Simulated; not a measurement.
Entries from a set of simulations; values are calculated unless marked as measured.

```json
{"subject": "BeSi2 (built on the sites of a database entry of CaSi2): the cell at rest", "lattice_ang": [[-1.3072, 1.3072, 10.8013], [1.3072, -1.3072, 10.8013], [1.3072, 1.3072, -10.8013]], "atoms": [["Be", 0.75, 0.25, 0.5], ["Be", 0.0, 0.0, 1.0], ["Si", 0.3243, 0.8243, 0.5], ["Si", 0.5743, 0.5743, 0.0], ["Si", 0.1757, 0.6757, 0.5], ["Si", 0.4257, 0.4257, 1.0]], "method": "DFT PBEsol, scalar-relativistic, plane waves, PAW", "program": "unnamed code", "settings_of_one_run": "cutoff 420 eV, 16×16×16 k-mesh, Methfessel-Paxton occupations, smearing width 0.15 eV", "cost": "4 runs, 78 s in all on 8 threads of Arm Neoverse V1, shared host (the runs of this entry)", "notes": "The structure was built from a prototype and need not be the compound’s stable phase. The starting cell was built on a prototype and not taken from a measurement, so the phase need not exist.", "results": {"space_group_after_relaxation_within_0p01_a": "I4_1/amd", "lattice_constant_a": "2.614 Å", "lattice_constant_b": "2.614 Å", "lattice_constant_c": "21.603 Å", "volume_per_atom": "12.3 Å³"}}
```

[Logs are printed without paths, hosts, clocks, repeated set-up lines and the standing remarks that a program may print on its own settings, such as how far it seeks lower states.]

[Hosts, paths, dates, database ids (printed as entryN), source tags and the programs' standing remarks are cut or masked in the printed files.]
